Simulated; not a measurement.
# Photoemission of C(111) with F

Aim: core-level components, unfolded bands and work function of C(111) with F.

Method: DFT, PBE, plane-wave PAW, scalar-relativistic; PAW set soft_1.

This is a report of a sequence of runs, with most program output left out.

## Step 1: Starting point

The cell holds 32 atoms: 4 F, 24 C and 4 H. Its edges and angles: a = 5.044 Å, b = 5.044 Å, c = 21.024 Å, α = 90.0°, β = 90.0°, γ = 60.0°. It derives from C. How the cell was made: terminated face; group: F; share of top atoms: 1; rest: H; oxygen in back bonds: 0; lower face: H. Regions: ad, 4 atoms (4 F); L1, 4 atoms (4 C); L2, 4 atoms (4 C); L3, 4 atoms (4 C); mid, 4 atoms (4 C); rest, 12 atoms (8 C and 4 H). Vacuum lies along c.

## Step 2: Relaxation

The cut or typed positions aren't at rest, and spectra shift with geometry, so the relaxation comes first. 12 atoms are held to stand for the bulk. A dipole correction cancels the field between unlike faces.

The input, input.yaml:

```yaml
crystal:
  lattice:
    - [5.044499777, 0.0, 0.0]
    - [2.5222498885, 4.3686649563, 0.0]
    - [0.0, 0.0, 21.0236689229]
  atoms:
    - { symbol: F, position: [0.0, 0.0, 0.667041941] }
    - { symbol: F, position: [0.5, 0.0, 0.667041941] }
    - { symbol: F, position: [0.0, 0.5, 0.667041941] }
    - { symbol: F, position: [0.5, 0.5, 0.667041941] }
    - { symbol: C, position: [0.0, 0.0, 0.606158182] }
    - { symbol: C, position: [0.5, 0.0, 0.606158182] }
    - { symbol: C, position: [0.0, 0.5, 0.606158182] }
    - { symbol: C, position: [0.5, 0.5, 0.606158182] }
[... 20 atom lines left out ...]
    - { symbol: H, position: [0.0, 0.0, 0.332958059] }
    - { symbol: H, position: [0.5, 0.0, 0.332958059] }
    - { symbol: H, position: [0.0, 0.5, 0.332958059] }
    - { symbol: H, position: [0.5, 0.5, 0.332958059] }
kpoints:
  mp_grid: { grid: [6, 6, 1] }
scf:
  occupations: { method: fermi_dirac, width: 0.02 }
  n_extra_bands: 23
hamiltonian:
  xc: pbe
  pseudopotentials: { kind: paw, paw: { folder: soft_1 } }
output:
  forces: true
  write_potential: true
  volumetric_format: []
efield:
  axis: 3
  dipole_correction: true
relax:
  f_tol: 0.03
  max_steps: 70
  constraints: [{ sites: [20, 21, 22, 23, 24, 25, 26, 27, 28, 29, 30, 31] }]
```

Launch:

```bash
dft run input.yaml --threads 4 --pin off --max-ram 11264MiB --backend cpu --events-out ev --progress --plain --runs-dir out
```

It took 88 s on 4 threads of AMD EPYC (Zen 3), shared host; peak memory 1.2 GiB; 4.7 min of CPU time.

Step by step:

```tsv
step	energy less that of the first step (eV)	largest force component (eV/Å)
1	0.0000	4.5266
2	-0.6032	1.8630
3	-0.7284	0.4539
4	-0.7133	0.6641
5	-0.7368	0.0125
```

Relaxation step 4 was tried and not accepted.

The run keeps the 24 symmetry operations that it works with, so distortions that break them were not tested.

The atoms that moved most (Å):

```tsv
atom	dx	dy	dz	length
F1	0.000	0.000	0.090	0.090
F2	0.000	0.000	0.090	0.090
F3	0.000	0.000	0.090	0.090
F4	0.000	0.000	0.090	0.090
C12	0.000	0.000	0.009	0.009
C11	0.000	0.000	0.009	0.009
C10	0.000	0.000	0.009	0.009
C9	0.000	0.000	0.009	0.009
```

The relaxed structure:

```cif
data_structure
_symmetry_space_group_name_H-M 'P 1'
_symmetry_Int_Tables_number 1
_cell_length_a 5.0445
_cell_length_b 5.0445
_cell_length_c 21.0237
_cell_angle_alpha 90.000
_cell_angle_beta 90.000
_cell_angle_gamma 60.000
_cell_volume 463.31
loop_
_atom_site_label
_atom_site_type_symbol
_atom_site_fract_x
_atom_site_fract_y
_atom_site_fract_z
_atom_site_occupancy
F1 F 0.00000 0.00000 0.67132 1
F2 F 0.50000 0.00000 0.67132 1
F3 F 0.00000 0.50000 0.67132 1
F4 F 0.50000 0.50000 0.67132 1
C5 C 0.00000 0.00000 0.60614 1
C6 C 0.50000 0.00000 0.60614 1
C7 C 0.00000 0.50000 0.60614 1
C8 C 0.50000 0.50000 0.60614 1
C9 C 0.83333 0.33333 0.58208 1
C10 C 0.33333 0.33333 0.58208 1
C11 C 0.83333 0.83333 0.58208 1
C12 C 0.33333 0.83333 0.58208 1
C13 C 0.83333 0.33333 0.50828 1
C14 C 0.33333 0.33333 0.50828 1
C15 C 0.83333 0.83333 0.50828 1
C16 C 0.33333 0.83333 0.50828 1
C17 C 0.16667 0.16667 0.48377 1
C18 C 0.66667 0.16667 0.48377 1
C19 C 0.16667 0.66667 0.48377 1
C20 C 0.66667 0.66667 0.48377 1
C21 C 0.16667 0.16667 0.41024 1
C22 C 0.66667 0.16667 0.41024 1
C23 C 0.16667 0.66667 0.41024 1
C24 C 0.66667 0.66667 0.41024 1
C25 C 0.00000 0.00000 0.38576 1
C26 C 0.50000 0.00000 0.38576 1
C27 C 0.00000 0.50000 0.38576 1
C28 C 0.50000 0.50000 0.38576 1
H29 H 0.00000 0.00000 0.33296 1
H30 H 0.50000 0.00000 0.33296 1
H31 H 0.00000 0.50000 0.33296 1
H32 H 0.50000 0.50000 0.33296 1
```

Numbers from this step:

```yaml
free_energy: -9313.5854 eV
fermi_energy: 2.089 eV
symmetry_operations: 24
gap_on_the_k_mesh: 2.459 eV
ionisation_potential_upper_face: 7.913 eV
upper_vacuum_level_less_the_lowest_empty_level_kohn_sham_affinity: 5.453 eV
ionisation_potential_lower_face: 3.263 eV
```

The relaxation ends 23 meV an atom lower, with a largest force component of 0.012 eV/Å on the free atoms.

## Step 3: Bands by layer

This is the main run. States are solved along the surface zone's path and weighed by where they lie along the normal, since photoemission sees the top layers. The cell holds 4 small cells, so the bands are unfolded.

The input, input.yaml:

```yaml
crystal:
  lattice:
    - [5.044499777, 0.0, 0.0]
    - [2.5222498885, 4.3686649563, 0.0]
    - [0.0, 0.0, 21.0236689229]
  atoms:
    - { symbol: F, position: [0.0, 0.0, 0.6713244789] }
    - { symbol: F, position: [0.5, 0.0, 0.6713244789] }
    - { symbol: F, position: [0.0, 0.5, 0.6713244789] }
    - { symbol: F, position: [0.5, 0.5, 0.6713244789] }
    - { symbol: C, position: [0.0, 0.0, 0.6061365094] }
    - { symbol: C, position: [0.5, 0.0, 0.6061365094] }
    - { symbol: C, position: [0.0, 0.5, 0.6061365094] }
    - { symbol: C, position: [0.5, 0.5, 0.6061365094] }
[... 20 atom lines left out ...]
    - { symbol: H, position: [0.0, 0.0, 0.332958059] }
    - { symbol: H, position: [0.5, 0.0, 0.332958059] }
    - { symbol: H, position: [0.0, 0.5, 0.332958059] }
    - { symbol: H, position: [0.5, 0.5, 0.332958059] }
kpoints:
  mp_grid: { grid: [6, 6, 1] }
scf:
  occupations: { method: fermi_dirac, width: 0.02 }
  n_extra_bands: 23
hamiltonian:
  xc: pbe
  pseudopotentials: { kind: paw, paw: { folder: soft_1 } }
output:
  forces: true
  write_potential: true
  volumetric_format: []
  dos:
    projected:
      site_lists:
        adsorbate: [0, 1, 2, 3]
        layer_1: [4, 5, 6, 7]
        layer_2: [8, 9, 10, 11]
        layer_3: [12, 13, 14, 15]
        middle: [16, 17, 18, 19]
        other_layers: [20, 21, 22, 23, 24, 25, 26, 27, 28, 29, 30, 31]
    de: 0.05
    e_range: [-30, 12]
    method: { smearing: { sigma: 0.12, scheme: gaussian } }
  eigenstates:
    kpoints:
      - [0.33333333, -0.33333333, 0.0]
      - [0.25, -0.375, 0.0]
      - [0.16666667, -0.41666667, 0.0]
      - [0.08333333, -0.45833333, 0.0]
      - [0.0, 0.5, 0.0]
      - [-0.08333333, 0.45833333, 0.0]
      # [... 29 more points ...]
      - [0.25, 0.5, 0.0]
      - [0.29166667, -0.41666667, 0.0]
    e_range: [-8.0, 6.0]
    unfold:
      supercell_matrix: [[2, 0, 0], [0, 2, 0], [0, 0, 1]]
      layers:
        axis: 3
        edges: [0.142696, 0.438968, 0.439068, 0.56127, 0.56137, 0.861584]
efield:
  axis: 3
  dipole_correction: true
```

Run time: 2.7 min. Hardware: 4 threads; peak memory 1.9 GiB.

This step gave:

- Fermi energy: 2.079 eV
- gap on the k-mesh: 2.460 eV
- zero of energy: valence-band maximum
- share of occupied states in no projected shell: 0.004 of the occupied states in the window
- ionisation potential, upper face: 7.912 eV
- upper vacuum level less the lowest empty level (Kohn–Sham affinity): 5.452 eV
- ionisation potential, lower face: 3.262 eV

A(k,E), total over k along the path and E. Zero: valence-band maximum.

Values in eV⁻¹, 12 rows by 16 columns, each cell a mean:
```
0.21 0.64 0.69 0.76 1.35 1.03 1.07 1.09 0.89 1.07 1.01 1.42 1.52 1.23 0.59 0.18
0.03 0.04 0.27 0.58 0.46 0.98 1.10 1.07 1.03 0.83 1.13 0.85 0.68 0.13 0.04 0.03
0.01 0.01 0.03 0.33 0.69 0.23 0.39 0.29 0.37 0.75 0.21 0.07 0.05 0.03 0.02 0.01
0.01 0.01 0.02 0.04 0.22 0.78 0.82 0.82 0.60 0.09 0.04 0.03 0.02 0.02 0.01 0.01
0.01 0.01 0.02 0.03 0.05 0.10 0.16 0.13 0.07 0.04 0.03 0.02 0.02 0.02 0.01 0.01
0.01 0.01 0.02 0.03 0.06 0.21 0.94 0.57 0.13 0.06 0.04 0.03 0.03 0.02 0.02 0.01
0.02 0.02 0.04 0.09 0.50 1.53 1.97 1.85 1.08 0.48 0.12 0.07 0.06 0.04 0.03 0.02
0.05 0.08 0.40 0.92 1.74 1.75 1.58 1.64 1.85 1.09 0.87 0.82 0.79 0.48 0.09 0.05
0.78 0.87 1.04 1.51 1.44 2.12 2.03 2.21 1.85 1.73 1.53 0.79 0.47 0.62 0.85 0.78
0.99 1.22 1.23 0.95 1.71 1.92 1.51 1.68 1.93 1.46 1.37 1.57 1.58 1.39 0.99 0.99
1.06 0.75 0.96 1.96 1.72 0.66 0.17 0.25 1.06 1.76 1.38 1.34 1.58 1.28 1.39 1.13
1.78 1.47 1.67 1.20 1.58 0.83 0.80 0.80 1.10 1.09 1.30 1.60 1.66 1.66 1.14 1.75
```
Columns: k along the path (Å⁻¹) from 0 to 3.93; rows upwards: E (eV) from -6.46 to 6.32.

A(k,E), top over k along the path and E. Zero: valence-band maximum.

Ten even steps from '_' (0.00 eV⁻¹) to '@' (1.91 eV⁻¹), each cell a mean:
```
____________..--::..____....________......::::::......______
________________..------::::----::........__....::__________
______________________......______..............____________
____________________________________________________________
____________________________________________________________
____________________________________________________________
____________________________________________________________
____________________________________________________________
____________________________________________________________
____________________________________________________________
____________________..--++==..______________________________
__________________..****==++**==..__________________________
______________..--**==--------======::______________________
__________..--++++==--::....::++==::==++==--::::..__________
______..--==--++==::::::::::..::====::....--====++++::______
..--====::--++--..::::::::::::::::------..________..==++--::
**==----++++::..::::--**@@%%--::::::--..----------::::::==**
++++++==--..__::::==####==**%%**--::--==::........::==++++++
____....____::::======______::--====::::------------::..____
....____..::--++----__________::::--++--::::----::..::......
::::----::--==..----::::::::::::--::::==++==::::::::__..::::
==--::::::::..--==..............--::......==++++++++--::--==
```
Columns: k along the path (Å⁻¹) from 0 to 3.93; rows upwards: E (eV) from -6.46 to 6.32.

A(k,E), middle over k along the path and E. Zero: valence-band maximum.

Ten even steps from '_' (0.00 eV⁻¹) to '@' (1.66 eV⁻¹), each cell a mean:
```
____....____..::......::::::..________....::::..::--::..____
________________..::::......::::::..........::--==..________
________________________________....::..::----::____________
______________________________________..____________________
____________________________________________________________
____________________________________________________________
____________________________________________________________
____________________________________________________________
____________________________________________________________
____________________________________________________________
______________________..::::________________________________
____________________::--::::::..____________________________
__________________::::::::::::......________________________
______________....::::::....::::..__________________________
__________....::--::--**@@%%==------..______________________
______..__..::::::==****--++##++--::----..__________________
..______..::....--====......::====::..::======--::..______..
______::::____------..______..::--::::::....::----::....____
____::..____----::--__________..::--::::::......::--::..____
..::..__..====--::::__________..::::==::....::::....::::::..
++----::--==::..--..............--..::----::......____..--++
::::::::::..__--::______________..........::::----::..::--::
```
Columns: k along the path (Å⁻¹) from 0 to 3.93; rows upwards: E (eV) from -6.46 to 6.32.

A(k,E), bottom over k along the path and E. Zero: valence-band maximum.

Ten even steps from '_' (0.00 eV⁻¹) to '@' (1.32 eV⁻¹), each cell a mean:
```
__..--++--__..--......::--::::..__::----==##**==--====--..__
______..++--__..--..............::--..::++----====::________
________..**::__..--::........----..::--==::::..____________
____________**::____::------::..__..++++..__________________
____________..**==..____________..##==______________________
______________..++##::..__....++##::________________________
__________________::##########==..__________________________
______________________......________________________________
____________________________________________________________
____________________________________________________________
______________________......________________________________
____________________..::::::....____________________________
__________________..::**@@%%--..____________________________
________________..--**++::--##++::__________________________
______________::====**++####++++++++::______________________
__________..::::--****++--==##**====++==..__________________
________..::..::++==--______::==++::::--++++==--::..________
______::::....**----..________::==------::::--====::..______
__..--::__..**----::__________..::--::----------==++==--..__
**++::..::**++==--..____________::----..::--====--::====****
**++==--++++--::--::::::::::::::::------::......--::..--==**
....::--++::..==::................::::::..::--====**++----::
```
Columns: k along the path (Å⁻¹) from 0 to 3.93; rows upwards: E (eV) from -6.46 to 6.32.

Peaks of A(k,E) at the labelled points: for each region the eleven nearest the zero at most, each over 6 % of that point's highest, less those above the energy where the solved bands run out; weight and spread sum the levels within three half widths or 0.3 eV, so near peaks share levels. Peaks of the spectral function, the first 40 of 74 rows:

```tsv
point	weight on	E (eV)	A (1/eV)	weight near the peak	rms spread of levels (eV)
K	total	-5.94	2.624	2	0.203
K	total	-5.52	3.039	3	0.268
K	total	-5.32	2.913	2	0.122
K	total	-3.72	2.3	1	0
K	total	-3.14	2.27	1	0
K	top	-5.94	1.071	0.564	0.171
K	top	-5.56	0.491	0.645	0.244
K	top	-3.72	2.017	0.895	0
K	top	-3.14	1.88	0.832	0
K	middle	-5.94	1.13	0.945	0.203
K	middle	-5.54	1.234	1.087	0.241
K	middle	-3.72	0.186	0.071	0
K	middle	-3.12	0.351	0.158	0
K	bottom	-5.3	1.891	1.161	0.115
Γ	total	-5.86	2.155	1	0
Γ	total	-3.48	4.364	2	0
Γ	total	-2.2	5.192	3	0.094
Γ	total	-1	4.445	2	0
Γ	total	0	4.39	2	0
Γ	total	2.46	2.184	1	0
Γ	total	4.28	2.229	1	0
Γ	total	5.24	2.276	1	0
Γ	top	-5.86	0.98	0.453	0
Γ	top	-3.48	4.07	1.91	0
Γ	top	-2.36	0.753	0.42	0.099
Γ	top	-1	1.249	0.549	0
Γ	top	0	2.688	1.248	0
Γ	top	5.24	1.173	0.543	0
Γ	middle	-5.86	0.51	0.237	0
Γ	middle	-3.46	0.241	0.086	0
Γ	middle	-2.2	2.861	1.584	0.086
Γ	middle	-1	0.819	0.351	0
Γ	middle	0	1.128	0.516	0
Γ	middle	5.24	0.509	0.222	0
Γ	bottom	-5.86	0.664	0.31	0
Γ	bottom	-2.2	1.66	0.994	0.097
Γ	bottom	-1	2.374	1.099	0
Γ	bottom	0	0.57	0.235	0
Γ	bottom	2.46	1.854	0.866	0
Γ	bottom	4.28	0.772	0.349	0
```

The DOS has structure finer than the step of the table below, so its rows give means over 1 eV, whole bins alone (the curve runs from -27.1 to 7.66 eV). Peaks (eV: height): total -6.1: 16.1, -5.5: 18.8, -3.7: 15.9, 7.1: 19.9; C 2p -6.5: 10.6, -6.1: 10.9, -5.5: 13.8, 7.0: 9.85; F 2p -3.7: 7.16, -3.1: 4.11, -2.5: 4.99, -2.1: 4.71; C 2s -14.7: 4.78, -13.8: 3.69, -11.2: 3.34, -10.3: 4.19; H 1s 4.5: 1.21, 5.4: 0.950, 6.0: 0.867, 7.1: 1.09.

The DOS by E, zero at the valence-band maximum; means over each step; values in states/eV/cell:

```tsv
E (eV)	total	C 2p	F 2p	C 2s	H 1s	F 2s
-26	0.0137	0.00178	3.9e-4	0.00219	0	0.00928
-25	3.63	0.475	0.108	0.412	1.4e-5	2.62
-24	4.36	0.461	0.124	0.345	0	3.42
-23	0	0	0	0	0	0
-22	0	0	0	0	0	0
-21	0.314	0.0504	1.9e-4	0.252	0.00623	0.00328
-20	1.26	0.345	8.1e-4	0.875	0.0171	0.0129
-19	1.88	0.641	0.00321	1.16	0.0301	0.0300
-18	2.47	0.915	0.00742	1.43	0.0466	0.0523
-17	2.49	0.977	0.0106	1.39	0.0395	0.0490
-16	4.64	1.75	0.0364	2.63	0.0763	0.113
-15	4.72	1.84	0.0455	2.63	0.0799	0.0936
-14	3.02	1.23	0.0423	1.60	0.0599	0.0616
-13	3.19	1.55	0.0576	1.40	0.107	0.0605
-12	4.07	2.55	0.129	1.21	0.0776	0.0737
-11	6.35	3.91	0.271	1.79	0.192	0.127
-10	4.90	2.95	0.293	1.39	0.166	0.0792
-9	4.30	2.97	0.447	0.655	0.140	0.0566
-8	10.4	6.78	1.87	1.03	0.347	0.281
-7	9.59	6.70	1.83	0.586	0.274	0.154
-6	12.2	8.49	2.36	0.610	0.596	0.0643
-5	10.6	7.95	1.78	0.441	0.400	0.0228
-4	11.7	7.05	3.87	0.330	0.356	0.00894
-3	9.95	6.07	3.34	0.256	0.228	0.00650
-2	8.65	4.50	3.77	0.171	0.165	0.00196
-1	2.83	1.82	0.957	0.0396	0.00493	1.8e-4
0	0.526	0.403	0.117	0.00210	7.0e-6	0
1	0	0	0	0	0	0
2	0.0740	0.00955	2.3e-4	0.00265	0.0155	9.0e-5
3	1.08	0.136	0.00174	0.0548	0.238	5.3e-4
4	1.80	0.261	0.00406	0.157	0.403	0.00117
5	4.91	1.70	0.125	0.846	0.474	0.0418
6	8.75	3.76	0.342	1.60	0.402	0.0869
7	10.7	5.21	0.393	1.31	0.412	0.0959
```

(Continued in part 2 of 2.)

[Logs are printed without paths, hosts, clocks, repeated set-up lines and the standing remarks that a program may print on its own settings, such as how far it seeks lower states.]

[Hosts, paths, dates, database ids (printed as entryN), source tags and the programs' standing remarks are cut or masked in the printed files.]

[Maps of the electrostatic potential energy from the program leave out the sawtooth potential of an applied field or a dipole correction, so their vacuum need not be flat; work functions include it.]
